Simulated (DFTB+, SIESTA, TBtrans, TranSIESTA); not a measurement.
# Transport through bicyclooctanedithiolate between two C chains (relaxed at zero bias, lead layers held), part 2 of 6

A study of how the conductance of bicyclooctanedithiolate between two C chains (relaxed at zero bias, lead layers held) changes with the level of theory. The current runs along the third cell vector; the first and last atoms are layers of the leads.

SIESTA 5.4.2, TranSIESTA 5.4.2, TBtrans 5.4.2, DFTB+ 25.1 with libNEGF and DFTB+ 25.1; PBE, numerical atomic orbitals (DZP), PseudoDojo norm-conserving files converted to PSML; other levels are named step by step (the session's first sound run).

So far. Step 2 (Relaxation with the leads held): The path lists 16 of the run's 17 geometries; the energy of the last one is missing from the table. From the first geometry to the last the energy changes by -1.36 eV. Step 3 (The electrode): SIESTA lists orbital radii in bohr. The longest on the lead's atoms, 5.44 bohr, is 2.88 Å, so two such orbitals overlap up to 5.75 Å; the nearest atoms of layers two apart are 8.96 Å apart.

### Step 4. The junction at zero bias

This step: PBE, numerical atomic orbitals (DZP), PseudoDojo norm-conserving files converted to PSML; open system by non-equilibrium Green functions (TranSIESTA 5.4.2).

System of this step: bicyclooctanedithiolate between two C chains as built, then relaxed. The cell holds 38 atoms: 24 C, 2 S and 12 H. Its edges and angles: a = 11.285 Å, b = 11.366 Å, c = 27.961 Å, α = 90.0°, β = 90.0°, γ = 90.0°. Regions: left electrode layer, 6 atoms (6 C); scattering region, 26 atoms (12 C, 2 S and 12 H); right electrode layer, 6 atoms (6 C). Vacuum lies along a and b. The structure's axis is c.

The scattering region is made self-consistent with the leads attached; the density comes from a contour in the complex plane, and the charge is free to flow in or out.

The input, DEV.fdf:

```
SystemLabel DEV
NumberOfAtoms 38
NumberOfSpecies 3
%block ChemicalSpeciesLabel
  1 6 C
  2 16 S
  3 1 H
%endblock ChemicalSpeciesLabel
LatticeConstant 1.0 Ang
%block LatticeVectors
  11.285352 0.000000 0.000000
  0.000000 11.366024 0.000000
  0.000000 0.000000 27.960517
%endblock LatticeVectors
AtomicCoordinatesFormat Ang
%block AtomicCoordinatesAndAtomicSpecies
  5.642676 5.683012 0.640000 1
  5.642676 5.683012 1.920000 1
  5.642676 5.683012 3.200000 1
  5.642676 5.683012 4.480000 1
  5.642676 5.683012 5.760000 1
  5.642676 5.683012 7.040000 1
  5.743082 5.563963 8.378659 1
  5.819340 5.448594 9.661225 1
  6.684399 4.831753 10.960564 2
  3.818240 4.795963 12.286610 3
  4.720962 3.269520 12.529201 3
  5.087398 7.069645 12.605904 3
  5.954321 5.059043 12.703876 1
  4.616636 4.316798 12.902736 1
  6.819011 7.030746 13.057656 3
  5.841642 6.513659 13.213867 1
  7.164260 3.282634 13.148260 3
  8.035615 4.829228 13.370830 3
  7.051185 4.325923 13.534386 1
  4.234151 4.325948 14.426130 1
  3.249730 4.829268 14.589688 3
  4.121056 3.282661 14.812255 3
  5.443728 6.513658 14.746656 1
  4.466368 7.030763 14.902865 3
  6.668695 4.316780 15.057783 1
  5.331026 5.059046 15.256641 1
  6.197981 7.069633 15.354618 3
  6.564355 3.269501 15.431313 3
  7.467102 4.795929 15.673906 3
  4.600945 4.831761 16.999942 2
  5.466012 5.448595 18.299283 1
  5.542274 5.563969 19.581868 1
  5.642676 5.683012 20.920517 1
  5.642676 5.683012 22.200517 1
  5.642676 5.683012 23.480517 1
  5.642676 5.683012 24.760517 1
  5.642676 5.683012 26.040517 1
  5.642676 5.683012 27.320517 1
%endblock AtomicCoordinatesAndAtomicSpecies
XC.Functional GGA
XC.Authors PBE
PAO.BasisSize DZP
PAO.EnergyShift 0.01 Ry
PAO.SplitNorm 0.15
Mesh.Cutoff 250 Ry
ElectronicTemperature 300 K
Spin non-polarized
MaxSCFIterations 200
SCF.MustConverge true
SCF.DM.Tolerance 0.002
SCF.H.Tolerance 0.03 eV
TS.SCF.DM.Tolerance 0.0001
TS.SCF.H.Tolerance 2.205e-04 Ry
SCF.Mixer.Method Pulay
SCF.Mixer.Weight 0.1
SCF.Mixer.History 10
WriteMullikenPop 1
%block kgrid.MonkhorstPack
  1 0 0 0.0
  0 1 0 0.0
  0 0 6 0.0
%endblock kgrid.MonkhorstPack
%block TS.Elecs
  Left
  Right
%endblock TS.Elecs
%block TS.Elec.Left
  HS ELEC.TSHS
  DM-init bulk
  chemical-potential Left
  semi-inf-direction -A3
  electrode-position 1
  bulk true
  Eta 0.0001 eV
  Out-of-core true
  tbt.Out-of-core false
%endblock TS.Elec.Left
%block TS.Elec.Right
  HS ELEC.TSHS
  DM-init bulk
  chemical-potential Right
  semi-inf-direction +A3
  electrode-position end -1
  bulk true
  Eta 0.0001 eV
  Out-of-core true
  tbt.Out-of-core false
%endblock TS.Elec.Right
%block TS.ChemPots
  Left
  Right
%endblock TS.ChemPots
%block TS.ChemPot.Left
  mu V/2
  contour.eq
    begin
      C-Left
      T-Left
    end
%endblock TS.ChemPot.Left
%block TS.Contour.C-Left
  part circle
  from -40.0 eV + V/2 to -10 kT + V/2
  points 25
  method g-legendre
%endblock TS.Contour.C-Left
%block TS.Contour.T-Left
  part tail
  from prev to inf
  points 10
  method g-fermi
%endblock TS.Contour.T-Left
%block TS.ChemPot.Right
  mu -V/2
  contour.eq
    begin
      C-Right
      T-Right
    end
%endblock TS.ChemPot.Right
%block TS.Contour.C-Right
  part circle
  from -40.0 eV - V/2 to -10 kT - V/2
  points 25
  method g-legendre
%endblock TS.Contour.C-Right
%block TS.Contour.T-Right
  part tail
  from prev to inf
  points 10
  method g-fermi
%endblock TS.Contour.T-Right
TS.Elecs.Neglect.Principal true
TS.Contours.Eq.Pole 2.5 eV
%block TS.Contours.nEq
  neq
%endblock TS.Contours.nEq
%block TS.Contour.nEq.neq
  part line
  from -|V|/2 - 5 kT to |V|/2 + 5 kT
  delta 0.02 eV
  method mid-rule
%endblock TS.Contour.nEq.neq
SaveElectrostaticPotential true
DM.UseSaveDM true
SolutionMethod transiesta
TS.Voltage 0 eV
TS.SCF.dQ.Converge false
TS.Contours.nEq.Eta 0.005 eV
```

Launch:

```bash
> OMP_NUM_THREADS=1 mpirun -n 2 siesta DEV.fdf > dzp.scf0.out
```

The program printed:

```text
[set-up: chosen lines alone; mixer, timer, moment and ruler lines and repeats of a warning are left out throughout]
                           *  WELCOME TO SIESTA  *
reinit: Reading from file DEV.fdf
reinit: System Label: DEV
# WARNING: This information might be incomplete!
siesta: System type = chain
initatomlists: Number of atoms, orbitals, and projectors:     38   398   288
redata: Spin configuration                          = none
redata: Mesh Cutoff                                 =   250.0000 Ry
redata: Max. number of SCF Iter                     =      200
Total number of electrons:   120.000000
siesta: k-grid: Number of k-points = 4
ts: Voltage                                         =    0.0000 Volts
ts: Electronic temperature                          =  300.000000 K
ts: Solution method                                 =    BTD
ts:           >> Electrodes <<
ts: >> Left
ts:   Semi-infinite direction for electrode         = negative wrt. E3
ts:   Chemical shift                                =    0.000000 eV
ts:   Electronic temperature                        =  300.000000 K
ts:   Bulk H, S in electrode region                 =    T
ts: >> Right
ts:   Semi-infinite direction for electrode         = positive wrt. E3
ts:   Chemical shift                                =    0.000000 eV
ts:   Electronic temperature                        =  300.000000 K
ts:   Bulk H, S in electrode region                 =    T
ts:            >> Residual contour <<
ts:    Number of poles                              =   16
ts:          >> Equilibrium contour <<
 Left principal cell is perfect!
 Right principal cell is perfect!
Attempting to read DM, EDM from TSDE file... Failed...
Attempting to read DM from file... Failed...
transiesta: Initialization run using siesta
InitMesh: MESH = 108 x 120 x 270 = 3499200
InitMesh: Mesh cutoff (required, used) =   250.000   253.116 Ry
[...]
iscf     Eharris(eV)        E_KS(eV)     FreeEng(eV)     dDmax    Ef(eV) dHmax(eV)
   scf:    1    -4684.620229    -4681.192884    -4681.192888  1.944209 -5.697231 13.873111
   scf:    2    -4699.252308    -4693.545584    -4693.545584  0.232615 -5.794551  4.505490
   scf:    3    -4696.138325    -4694.910721    -4694.910721  0.030374 -5.642853  3.621848
   scf:    4    -4698.026399    -4697.004757    -4697.004757  0.070808 -5.018210  1.415966
   scf:    5    -4697.336589    -4697.212914    -4697.212914  0.027432 -4.735012  0.885845
   scf:    6    -4697.336024    -4697.300335    -4697.300335  0.016315 -4.590524  0.263561
   scf:    7    -4697.309306    -4697.306018    -4697.306019  0.002450 -4.600122  0.079016
   scf:    8    -4697.309851    -4697.308331    -4697.308331  0.001964 -4.601137  0.080019
   scf:    9    -4697.309729    -4697.309087    -4697.309088  0.000928 -4.605003  0.047986
   scf:   10    -4697.309920    -4697.309537    -4697.309537  0.001336 -4.608852  0.019298
SCF Convergence by DM+H criterion
max |DM_out - DM_in|         :     0.0013362150
max |H_out - H_in|      (eV) :     0.0192977813
SCF cycle converged after 10 iterations
[...]
*  WELCOME TO TRANSIESTA  *
[...]
transiesta: Initializing bulk DM in electrodes.
[...]
transiesta: Charge distribution, target =    120.00000
Total charge                  [Q]  :    119.71187
Device                        [D]  :     70.27170
Left                          [E1] :    22.36468
Left                 / device [C1] :     1.53774
Right                         [E2] :    22.36468
Right                / device [C2] :     1.53776
Other                         [O]  :      1.63532
Excess charge                [dQ]  : -2.88127E-01
ts-q:         D        E1        C1        E2        C2         dQ
ts-q:    77.551    22.365    -7.791    22.365    -7.788 -0.117E+02
[...]
iscf     Eharris(eV)        E_KS(eV)     FreeEng(eV)     dDmax    Ef(eV) dHmax(eV)
ts-scf:    1    -4555.780288    -5445.925553    -5445.925553 20.522168 -4.608852 62.614519
ts-q:    77.953    22.365     1.553    22.365     1.553  0.742E+01
ts-scf:    2    -5454.514359    -5878.590093    -5878.590093 19.258667 -4.608852 47.156013
ts-q:    74.851    22.365     1.536    22.365     1.536  0.429E+01
ts-scf:    3    -5968.558776    -5928.072433    -5928.072433  2.207724 -4.608852 28.230786
ts-q:    73.551    22.365     1.520    22.365     1.520  0.295E+01
ts-scf:    4    -5947.700455    -5938.430657    -5938.430657  1.355610 -4.608852 20.494369
ts-q:    71.362    22.365     1.601    22.365     1.601  0.929E+00
ts-scf:    5    -5920.600985    -5934.119362    -5934.119362  2.768736 -4.608852  6.523684
ts-q:    71.470    22.365     1.614    22.365     1.614  0.106E+01
ts-scf:    6    -5938.790769    -5936.560431    -5936.560431  0.265888 -4.608852  7.451542
ts-q:    79.688    22.365   -12.088    22.365   -12.078 -0.181E+02
[... further lines left out ...]
ts-q:    70.376    22.365     1.531    22.365     1.531 -0.198E+00
ts-scf:   29    -5923.388175    -5922.962848    -5922.962848  0.011941 -4.608852  0.309253
ts-q:    70.396    22.365     1.537    22.365     1.539 -0.165E+00
ts-scf:   30    -5924.029689    -5923.492259    -5923.492259  0.012471 -4.608852  0.121013
ts-q:    70.413    22.365     1.543    22.365     1.546 -0.134E+00
ts-scf:   31    -5924.482172    -5923.983752    -5923.983752  0.010941 -4.608852  0.147177
ts-q:    70.422    22.365     1.548    22.365     1.549 -0.116E+00
ts-scf:   32    -5924.486735    -5924.233083    -5924.233083  0.010036 -4.608852  0.223516
ts-q:    70.408    22.365     1.543    22.365     1.543 -0.140E+00
ts-scf:   33    -5923.469687    -5923.855959    -5923.855959  0.008872 -4.608852  0.053384
ts-q:    70.402    22.365     1.541    22.365     1.541 -0.151E+00
ts-scf:   34    -5923.529427    -5923.694547    -5923.694547  0.003911 -4.608852  0.015295
ts-q:    70.403    22.365     1.541    22.365     1.541 -0.150E+00
ts-scf:   35    -5923.731657    -5923.712930    -5923.712930  0.000487 -4.608852  0.007833
ts-q:    70.403    22.365     1.541    22.365     1.541 -0.150E+00
ts-scf:   36    -5923.727699    -5923.720235    -5923.720235  0.000353 -4.608852  0.004107
ts-q:    70.403    22.365     1.542    22.365     1.542 -0.149E+00
ts-scf:   37    -5923.749799    -5923.734866    -5923.734866  0.000345 -4.608852  0.002953
ts-q:    70.403    22.365     1.542    22.365     1.542 -0.149E+00
ts-scf:   38    -5923.721224    -5923.728115    -5923.728115  0.000220 -4.608852  0.000225
ts-q:    70.403    22.365     1.542    22.365     1.542 -0.149E+00
ts-scf:   39    -5923.730931    -5923.729514    -5923.729514  0.000103 -4.608852  0.000423
ts-q:    70.403    22.365     1.542    22.365     1.542 -0.149E+00
ts-scf:   40    -5923.727939    -5923.728735    -5923.728735  0.000026 -4.608852  0.000071
SCF Convergence by DM+H criterion
max |DM_out - DM_in|         :     0.0000257582
max |H_out - H_in|      (eV) :     0.0000706778
     Q(TS) - Q(dev)          :    -0.1490858010
SCF cycle converged after 40 iterations
[...]
siesta: E_KS(eV) =            -4695.9821
[...]
Max    2.160977    constrained
[...]
Max    1.466203    constrained
[...]
transiesta: Charge distribution, target =    120.00000
Total charge                  [Q]  :    119.85091
Device                        [D]  :     70.40311
Left                          [E1] :    22.36468
Left                 / device [C1] :     1.54155
Right                         [E2] :    22.36468
Right                / device [C2] :     1.54157
Other                         [O]  :      1.63532
Excess charge                [dQ]  : -1.49086E-01
[...]
siesta: Final energy (eV):
siesta:  Band Struct. =   -1545.034362
siesta:       Kinetic =    3019.551642
siesta:       Hartree =    9305.773688
siesta:         Edftu =       0.000000
siesta:       Eso     =       0.000000
siesta:    Ext. field =       0.000000
siesta:         Exch. =   -1523.025847
siesta:         Corr. =    -140.553956
siesta:     Bulk bias =       0.000000
siesta:   Exch.-corr. =   -1663.579803
siesta:  Ion-electron =  -21363.902104
siesta:       Ion-ion =    6006.174500
siesta:       Ekinion =       0.000000
siesta: D3 dispersion =       0.000000
siesta:         Total =   -4695.982076
ts:         E-dN  =       0.000000
ts:     Band Stru =    -950.463880
ts:       Kinetic =    1729.208981
ts:      Ion-elec =  -21301.306101
ts:         Total =   -5923.728735
siesta:         Fermi =      -4.608852
[...]
WARNING: BASIS_ENTHALPY and BASIS_HARRIS_ENTHALPY files are deprecated. They will be removed in future releases.
[...]
dhscf: Vacuum level (max, mean) =   -0.060503   -0.338356 eV
[...]
Job completed
Job completed
```

It took 74 s on 2 MPI ranks of Intel Xeon 6975P-C (Granite Rapids), shared host; peak memory 0.89 GiB.

This step gave:

| Property | Result |
| --- | --- |
| orbitals | 398 |
| excess charge of the open region | -0.149 e |

The open region is not held to a fixed charge; it ends 0.15 electron under neutrality, which is much: levels can be shifted.

### Step 5. T(E) at 0 V, case PBE, DZP

This step: PBE, numerical atomic orbitals (DZP), PseudoDojo norm-conserving files converted to PSML; open system by non-equilibrium Green functions (TBtrans 5.4.2).

T(E) comes from the Green function of the saved Hamiltonian with both leads attached, energy by energy.

The input, TBT.fdf:

```
TS.Voltage 0 eV
%block TBT.k
  1 0 0 0.0
  0 1 0 0.0
  0 0 1 0.0
%endblock TBT.k
%block TBT.Contour.line
  from -2.0125 eV to 2.0125 eV
  delta 0.025 eV
  method mid-rule
%endblock TBT.Contour.line
TBT.T.Bulk true
TBT.DOS.Gf true
TBT.T.Eig 3
TBT.Elecs.Eta 0.0001 eV
TBT.DOS.A true
TBT.Current.Orb true
%include DEV.fdf
```

Launch:

```bash
> OMP_NUM_THREADS=1 mpirun -n 2 tbtrans TBT.fdf > dzp.tbt0.out
```

The program printed:

```text
[set-up: chosen lines alone; mixer, timer, moment and ruler lines and repeats of a warning are left out throughout]
                           *  WELCOME TO TBtrans  *
reinit: Reading from file TBT.fdf
reinit: System Label: DEV
tbt: Number of transport k-points = 1
tbt: Electronic temperature (reference)             =  300.0000 K
tbt: No applied bias
tbt:           >> Electrodes <<
tbt: >> Left
tbt:   Chemical shift                               =    0.000000 eV
tbt:   Electronic temperature                       =  300.000000 K
tbt:   Electrode self-energy imaginary Eta          =  0.1000E-03 eV
tbt: >> Right
tbt:   Chemical shift                               =    0.000000 eV
tbt:   Electronic temperature                       =  300.000000 K
tbt:   Electrode self-energy imaginary Eta          =  0.1000E-03 eV
ts:              >> TBtrans contour <<
 Left principal cell is perfect!
 Right principal cell is perfect!
Region (26): [A]-device
  [ 7 -- 32 ]
  [ 1 -- 6 ]
  [ 33 -- 38 ]
Region (4): [TRI] device region
tbt: [memory] sum of electrode and sparse: 3.304 MB
tbt: Estimated file size of DEV.TBT.nc: 30.088 MB
[...]
Currents (ensure entire Fermi function window):
Left -> Right, V [V] / I [A]:  0.00000     V /  0.00000     A
Left -> Right, V [V] / P [W]:  0.00000     V /  0.00000     W
```

The job ended after 5.5 s (2 MPI ranks; peak memory 0.19 GiB).

This step gave:

```
transmission at the Fermi level : 0.002556
open channels of the lead       : 2.000
conductance                     : 0.002558 G₀
thermopower                     : -5.559 μV/K
```

One spin. Transmission against energy, zero at the Fermi level:

```csv
energy (eV),transmission
-2.000,0.00372
-1.900,0.00286
-1.800,0.00224
-1.700,0.00180
-1.600,0.00151
-1.500,0.00131
-1.400,0.00120
-1.300,0.00114
-1.200,0.00113
-1.100,0.00115
-1.000,0.00121
-0.900,0.00128
-0.800,0.00137
-0.700,0.00148
-0.600,0.00160
-0.500,0.00173
-0.400,0.00188
-0.300,0.00203
-0.200,0.00219
-0.100,0.00237
0.000,0.00256
0.100,0.00276
0.200,0.00297
0.300,0.00320
0.400,0.00345
0.500,0.00372
0.600,0.00401
0.700,0.00433
0.800,0.00468
0.900,0.00505
1.000,0.00547
1.100,0.00592
1.200,0.00642
1.300,0.00697
1.400,0.00758
1.500,0.00827
1.600,0.00903
1.700,0.00988
1.800,0.0108
1.900,0.0119
2.000,0.0132
```

Mulliken DOS an atom, one spin over height of the atomic layer and energy from the Fermi level.

Ten even steps from '_' (0.001 states/eV) to '@' (0.246 states/eV), each cell a mean:
```
--++::____________::++--
::++::____________::++::
::++::____________::++::
::++::____________::++::
..++::____________::++..
..++::____________::++..
..++::____________::++..
..++::____________::++..
..++::____________::++..
..**--____________--**..
..**--____________--**..
..**--____________--**..
..**--____________--**..
::**==____________==**::
::**==____________==**::
--**++____________++**--
--****____________****--
==++**____________**++==
++++##____________##++++
++++%%____________%%++++
**++@@____________@@++**
**==@@____________@@==**
```
Columns: height of the atomic layer (Å) from 8.38 to 19.6 (not evenly spaced); rows upwards: energy from the Fermi level (eV) from -2 to 2.

One spin. The open channels of the lead stays at 2.00 for energy from -2 to 2 eV.

One spin; device region. Density of states, device against energy, zero at the Fermi level; read off at these points:

energy (eV), density of states, device (states/eV) and a bar from the least value:
```
     -2.0       1.18 ##############################
     -1.9       1.16 #############################
     -1.8       1.13 ############################
     -1.7       1.10 ##########################
     -1.6       1.07 #########################
     -1.5       1.03 #######################
     -1.4       1.00 #####################
     -1.3       0.96 ###################
     -1.2       0.92 ##################
     -1.1       0.88 ################
     -1.0       0.85 ##############
     -0.9       0.81 #############
     -0.8       0.78 ###########
     -0.7       0.75 ##########
     -0.6       0.72 ########
     -0.5       0.70 #######
     -0.4       0.67 ######
     -0.3       0.65 #####
     -0.2       0.63 ####
     -0.1       0.62 ###
      0.0       0.60 ###
      0.1       0.59 ##
      0.2       0.58 #
      0.3       0.57 #
      0.4       0.56 #
      0.5       0.56 
      0.6       0.55 
      0.7       0.55 
      0.8       0.55 
      0.9       0.55 
      1.0       0.55 
      1.1       0.55 
      1.2       0.55 
      1.3       0.56 
      1.4       0.56 #
      1.5       0.57 #
      1.6       0.57 #
      1.7       0.58 ##
      1.8       0.59 ##
      1.9       0.60 ##
      2.0       0.60 ###
```

The eigenchannel transmission by energy, zero at the Fermi level:

```csv
energy (eV),channel 1,channel 2
-2.000,0.00372,3.9e-7
-1.900,0.00284,1.8e-5
-1.800,0.00217,6.3e-5
-1.700,0.00167,1.3e-4
-1.600,0.00129,2.2e-4
-1.500,9.9e-4,3.3e-4
-1.400,7.5e-4,4.4e-4
-1.300,5.7e-4,5.7e-4
-1.200,7.0e-4,4.3e-4
-1.100,8.3e-4,3.2e-4
-1.000,9.7e-4,2.4e-4
-0.900,0.00111,1.8e-4
-0.800,0.00125,1.3e-4
-0.700,0.00139,9.0e-5
-0.600,0.00154,6.3e-5
-0.500,0.00169,4.3e-5
-0.400,0.00185,2.9e-5
-0.300,0.00201,1.8e-5
-0.200,0.00218,1.1e-5
-0.100,0.00236,5.7e-6
0.000,0.00255,2.5e-6
0.100,0.00276,7.6e-7
0.200,0.00297,4.7e-8
0.300,0.00320,1.5e-7
0.400,0.00345,9.0e-7
0.500,0.00372,2.2e-6
0.600,0.00401,3.9e-6
0.700,0.00432,5.9e-6
0.800,0.00467,8.2e-6
0.900,0.00504,1.1e-5
1.000,0.00545,1.4e-5
1.100,0.00590,1.7e-5
1.200,0.00640,2.0e-5
1.300,0.00695,2.4e-5
1.400,0.00756,2.8e-5
1.500,0.00823,3.3e-5
1.600,0.00899,3.7e-5
1.700,0.00984,4.2e-5
1.800,0.0108,4.8e-5
1.900,0.0119,5.4e-5
2.000,0.0131,6.1e-5
```

The conductance is 0.00256 G0. At the Fermi level one eigenchannel carries it, with T = 0.0026. The thermopower is negative, since T(E) rises through the Fermi level. By hand: With G0 = 2e²/h = 77.48 µS, G = 0.00256 × 77.48 µS = 0.198 µS, a resistance of 5.05 MΩ. Mott's formula S = −(π²k²T/3e) d ln T/dE has the factor 7.33 µV/K × eV at 300 K; T(−0.05 eV) = 0.002461 and T(+0.05 eV) = 0.002655 give a slope of 0.758 per eV and S ≈ -5.56 µV/K, against -5.56 from the full integral.

(Part 2 of 6 ends here.)

[Logs are printed without paths, hosts, clocks, repeated set-up lines and the standing remarks that a program may print on its own settings, such as how far it seeks lower states.]

[Hosts, paths, dates, database ids (printed as entryN), source tags and the programs' standing remarks are cut or masked in the printed files.]

[The hand estimate by Mott's formula is printed only where it lies within 25 % of the full integral.]
